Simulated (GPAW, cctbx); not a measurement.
# Bonding in AgB2 as X-rays see it

Aim: compute the bonding part of the density of AgB2, find which reflections carry it, and see how it biases an ordinary refinement.

The structure was built from the AlB2 structure type, with a starting volume within about 10 % of a database entry's, and then relaxed; it need not be the stable form. All numbers below are calculated.

### 1. Relax the structure

The density hangs on the geometry, so cell and atoms are relaxed first, with the symmetry held. The cutoff is set higher than for the density because stress converges slowly with plane waves.

Settings: GPAW 26.7.0, PBE, 670 eV, 7×7×6 k-points (along the axes of the calculation cell), Fermi–Dirac width 0.1 eV, BFGS to 0.03 eV/Å.

```text
cell
1.0
     3.090330578    0.000000000    0.000000000
    -1.545165289    2.676304787    0.000000000
     0.000000000    0.000000000    3.411200704
Ag B
1 2
Direct
0.000000000 0.000000000 0.000000000
0.333333333 0.666666667 0.500000000
0.666666667 0.333333333 0.500000000
```

```console
$ OMP_NUM_THREADS=1 gpaw python run.py > gpaw.log
```

```text
BFGS:    0      -14.106637        2.345443
BFGS:    1      -14.190997        2.104908
BFGS:    2      -14.439616        1.169866
BFGS:    3      -14.539615        0.792019
...
BFGS:    6      -14.667600        0.427488
BFGS:    7      -14.685870        0.174647
BFGS:    8      -14.688957        0.013319
cell  3.0191 3.0191 4.0690  90.00 90.00 120.00
volume 32.120 A^3, largest force 0.000 eV/A, largest stress 0.20 GPa
```

The cell moved far, while the k-mesh and basis were chosen for the start, so the final shape may be somewhat biased.

After 8 steps the volume has changed by +13.8 % and the energy by -0.582 eV; the largest stress left is 0.20 GPa. It took 2.6 min on 1 core of Intel(R) Xeon(R) Processor @ 2.80GHz (Skylake/Cascade Lake) (shared host), peak memory 0.27 GiB.

Relaxed structure: P6/mmm (no. 191), a = 3.0191 Å, b = 3.0191 Å, c = 4.0690 Å, α = 90.00°, β = 90.00°, γ = 120.00°.

```
atom  mult.    x    y    z
 Ag1      1    0    0    0
  B1      2  1/3  2/3  1/2
```

### 2. The all-electron density

X-rays see the whole electron density, so the PAW density is rebuilt with its core regions. Subtracting spherical free atoms from the same code cancels the cores and leaves the deformation density Δρ, the part due to bonding.

Settings: PBE, 550 eV, 9×9×6 k-points (along the axes of the calculation cell), Fermi–Dirac width 0.1 eV; primitive cell of 3 atoms.

```console
$ OMP_NUM_THREADS=1 gpaw python run.py > gpaw.log
```

```text
|iter:   1|       0s |  -18.550660 | +0.01 |       |
|iter:   2|       3s |  -17.060120 | -1.96 | -0.91 |
|iter:   3|       6s |  -14.714230 | -1.23 | -0.99 |
...
|iter:   7|      20s |  -14.674468c| -5.69 | -3.16 |
|iter:   8|      23s |  -14.674453c| -6.52 | -3.67 |
|iter:   9|      26s |  -14.674454c| -8.43c| -4.78c|
```

```text
grid (36, 36, 48)  electrons 57.000  moved by bonding 0.571 e
deformation density beyond 0.5 A of the nuclei: max 0.272, min -0.154 e/A^3
atom        x       y       z   Voronoi charge  moment
Ag1    0.0000  0.0000  0.0000      0.361       0.00
B 2    0.3333  0.6667  0.5000     -0.180       0.00
B 3    0.6667  0.3333  0.5000     -0.180       0.00
mean inner potential of superposed free atoms 21.342 V
total magnetic moment 0.000 muB
```

Deformation density in a plane through the shortest contact of the B atom at the origin, in 0.01 e/Å³ (clipped at ±99); x from -1.6 to 3.3 Å, y from 2.4 down to -2.4 Å:

```text
 -1   0   9  22  25  12   3   5   5   3  12  25  22   9   0  -1
 10   6  12  24  19   8   0  -2  -2   0   8  20  23  12   5  10
 25   .   .   .   6   1  -2  -4  -4  -2   1   6   .   .   .  25
 18  12   .   .  13   4  -1  -3  -3  -1   4  13   .   .  12  18
  3   2  10  25  25  11   1   1   1   1  11  25  25  10   2   3
 -3  -1   6  16  23   .   8  13  13   8   .  23  16   6  -1  -3
 -4  -3   0   5   .   .   .  26  26   .   .   .   5   0  -3  -4
 -3  -1   6  16  23   .   8  13  13   8   .  23  16   6  -1  -3
  3   2  10  25  25  11   1   1   1   1  11  25  25  10   2   3
 18  12   .   .  13   4  -1  -3  -3  -1   4  13   .   .  12  18
 25   .   .   .   6   1  -2  -4  -4  -2   1   6   .   .   .  25
 10   5  12  23  20   8   0  -2  -2   0   8  19  24  12   6  10
 -1   0   9  22  25  12   3   5   5   3  12  25  22   9   0  -1
```

Atoms in or within 0.15 Å of the plane: B (2.6, -1.5), B (2.6, 1.5), B (0.0, 0.0), B (1.7, 0.0), B (-0.9, -1.5), B (-0.9, 1.5) Å. Dots mark points within about 0.45 Å of a nucleus; large values next to them are atomic features.

B gains most (-0.18 e) and Ag loses most (+0.36 e), as electronegativity suggests. Such charges fall far short of formal ones, since overlapping free atoms already put density on their neighbours. Along the shortest contact from the B atom at the map's origin, B–B at 1.74 Å, Δρ is +0.27 e/Å³ at the midpoint: a bond charge, the mark of covalency. At the midpoints of other shortest contacts it is -0.01 (Ag–B, 2.68 Å) and 0.00 (Ag–Ag, 3.02 Å) e/Å³. Point values carry grid noise of about 0.01 e/Å³. The run needed 9 iterations, 41 s.

### 3. From the density to structure factors

The Fourier components of Δρ, added to those of the free atoms, give the static X-ray structure factors; the Mott–Bethe relation turns them into the Fourier components V of the potential that fast electrons feel.

```text
static structure factors of the conventional cell: F in electrons, V (Mott-Bethe) in volts
   h  k  l      d  |F| table  |F| free   |F| DFT   change   |V| free  |V| DFT  change %
   0  0  1  4.0690    35.300    35.289    34.698   -0.590     4.043    5.438     34.5
   1  0  0  2.6146    35.890    35.811    35.522   -0.288     6.038    6.319      4.7
   1  0  1  2.1996    38.959    38.897    38.937    0.040     9.047    9.020     -0.3
   0  0  2  2.0345    40.024    39.977    40.338    0.361    10.055    9.842     -2.1
   1  0  2  1.6057    29.891    29.859    29.760   -0.100     4.467    4.503      0.8
   1  1  0  1.5095    34.532    34.526    34.354   -0.173     7.308    7.364      0.8
   1  1  1  1.4153    26.184    26.176    26.314    0.138     3.094    3.055     -1.3
   0  0  3  1.3563    25.562    25.564    25.320   -0.244     3.002    3.066      2.1
   2  0  0  1.3073    26.733    26.745    26.973    0.228     3.720    3.665     -1.5
   2  0  1  1.2446    29.316    29.338    29.230   -0.108     5.010    5.034      0.5
   1  1  2  1.2123    30.522    30.546    30.588    0.042     5.548    5.539     -0.2
   1  0  3  1.2040    28.747    28.775    28.898    0.124     4.804    4.779     -0.5
   2  0  2  1.0998    24.049    24.096    24.191    0.095     3.090    3.074     -0.5
   0  0  4  1.0172    27.507    27.544    27.707    0.162     4.350    4.326     -0.6
```

The largest X-ray change is -0.59 e on 001, 1.7 % of |F|. For electrons V goes as (Z − F)/g², so a change of F counts against Z − F, which is small at low angle and wherever the atoms' terms cancel: |V| of 001 moves by +34.5 % (4.04 to 5.44 V) against -1.7 % in |F|. The last three rows change by 0.16 e or less, against 0.59 e at the top: the effect is concentrated at low angle. The tabulated Hartree–Fock atoms differ from the free DFT atoms by up to 0.08 e, so the choice of reference atom matters too.

### 4. Which functional?

The same geometry is run with other functionals, to see whether the bonding signal is larger than the spread between approximations. Free atoms are LDA for LDA and PBE otherwise; meta-GGAs and hybrids keep PBE cores. Any other changed setting is in the row's label.

```csv
run,ΔF 001 (e),ΔF 002 (e),ΔF 100 (e),q(B) (e),moved (e),time
PBE,-0.590,+0.361,-0.288,-0.180,0.571,41 s
LDA,-0.590,+0.365,-0.291,-0.177,0.567,42 s
SCAN,-0.585,+0.386,-0.271,-0.179,0.588,1e+02 s
```

At the base's settings ΔF(001) spans -0.590 to -0.585 e, a spread of 1 % of the PBE value; over the three listed reflections the spread is at most 7 %, so sign and size hold across the functionals. Times are from shared hosts.

### 5. Refining ordinary atoms against data with bonding

Routine crystallography fits spherical atoms. To see the bias, intensities are simulated from tabulated atoms plus the DFT change ΔF, so that bonding alone can misfit (1048 reflections of the full sphere, merged to the counts below, to 0.5 Å, 1.5 % proportional noise plus counting noise, assumed isotropic U as listed, Δρ smeared by the mean U) and refined with cctbx over different ranges.

| range | data | R1 | GooF | U Ag1 (true 0.0057) | U B1 (true 0.0109) | largest shift (Å) | Δρ max, min (e/Å³) |
| --- | --- | --- | --- | --- | --- | --- | --- |
| all data | 79 | 0.0040 | 1.22 | 0.0057 | 0.0110 | 0.0000 | 0.36, -0.17 |
| low resolution, d > 0.84 | 23 | 0.0051 | 1.67 | 0.0057 | 0.0104 | 0.0000 | 0.31, -0.12 |
| high order, d < 0.75 | 50 | 0.0025 | 0.95 | 0.0057 | 0.0110 | 0.0000 | 0.14, -0.13 |
| occupancies free, d > 0.7 | 36 | 0.0042 | 1.45 | 0.0058 | 0.0117 | 0.0000 | 0.33, -0.18 |

With all data GooF is 1.22, diluted by the many high-angle data; the misfit shows at low resolution; the top residual peak lies 0.87 Å from B and 0.87 Å from B, between them. No U is off by more than 3 s.u. at low resolution. Symmetry fixes every coordinate, so the shifts are zero by construction. With Ag1 held at 1 and the scale free, the other occupancies refine to B1 1.024(0.018), within three s.u. of full.

### 6. Answer

Bonding moves 0.57 e in the primitive cell of AgB2 and changes the structure factors of the conventional cell in the table above by at most 0.59 e (001, 1.7 %). The shortest bond, B–B, has Δρ = +0.27 e/Å³ at its midpoint, a covalent bond charge. At the base's settings ΔF(001) spans -0.590 to -0.585 e, a spread of 1 % of the PBE value; over the three listed reflections the spread is at most 7 %, so sign and size hold across the functionals. With all data GooF is 1.22, diluted by the many high-angle data. Limits: static density, frozen cores, no spin–orbit coupling.

[Outputs are excerpts: Python notices, other lines and further rows are left out; steps that failed or that the build refused (PBEsol, TPSS) are not shown.]

[Logs are printed without paths, hosts, clocks, repeated set-up lines and the standing remarks that a program may print on its own settings, such as how far it seeks lower states.]
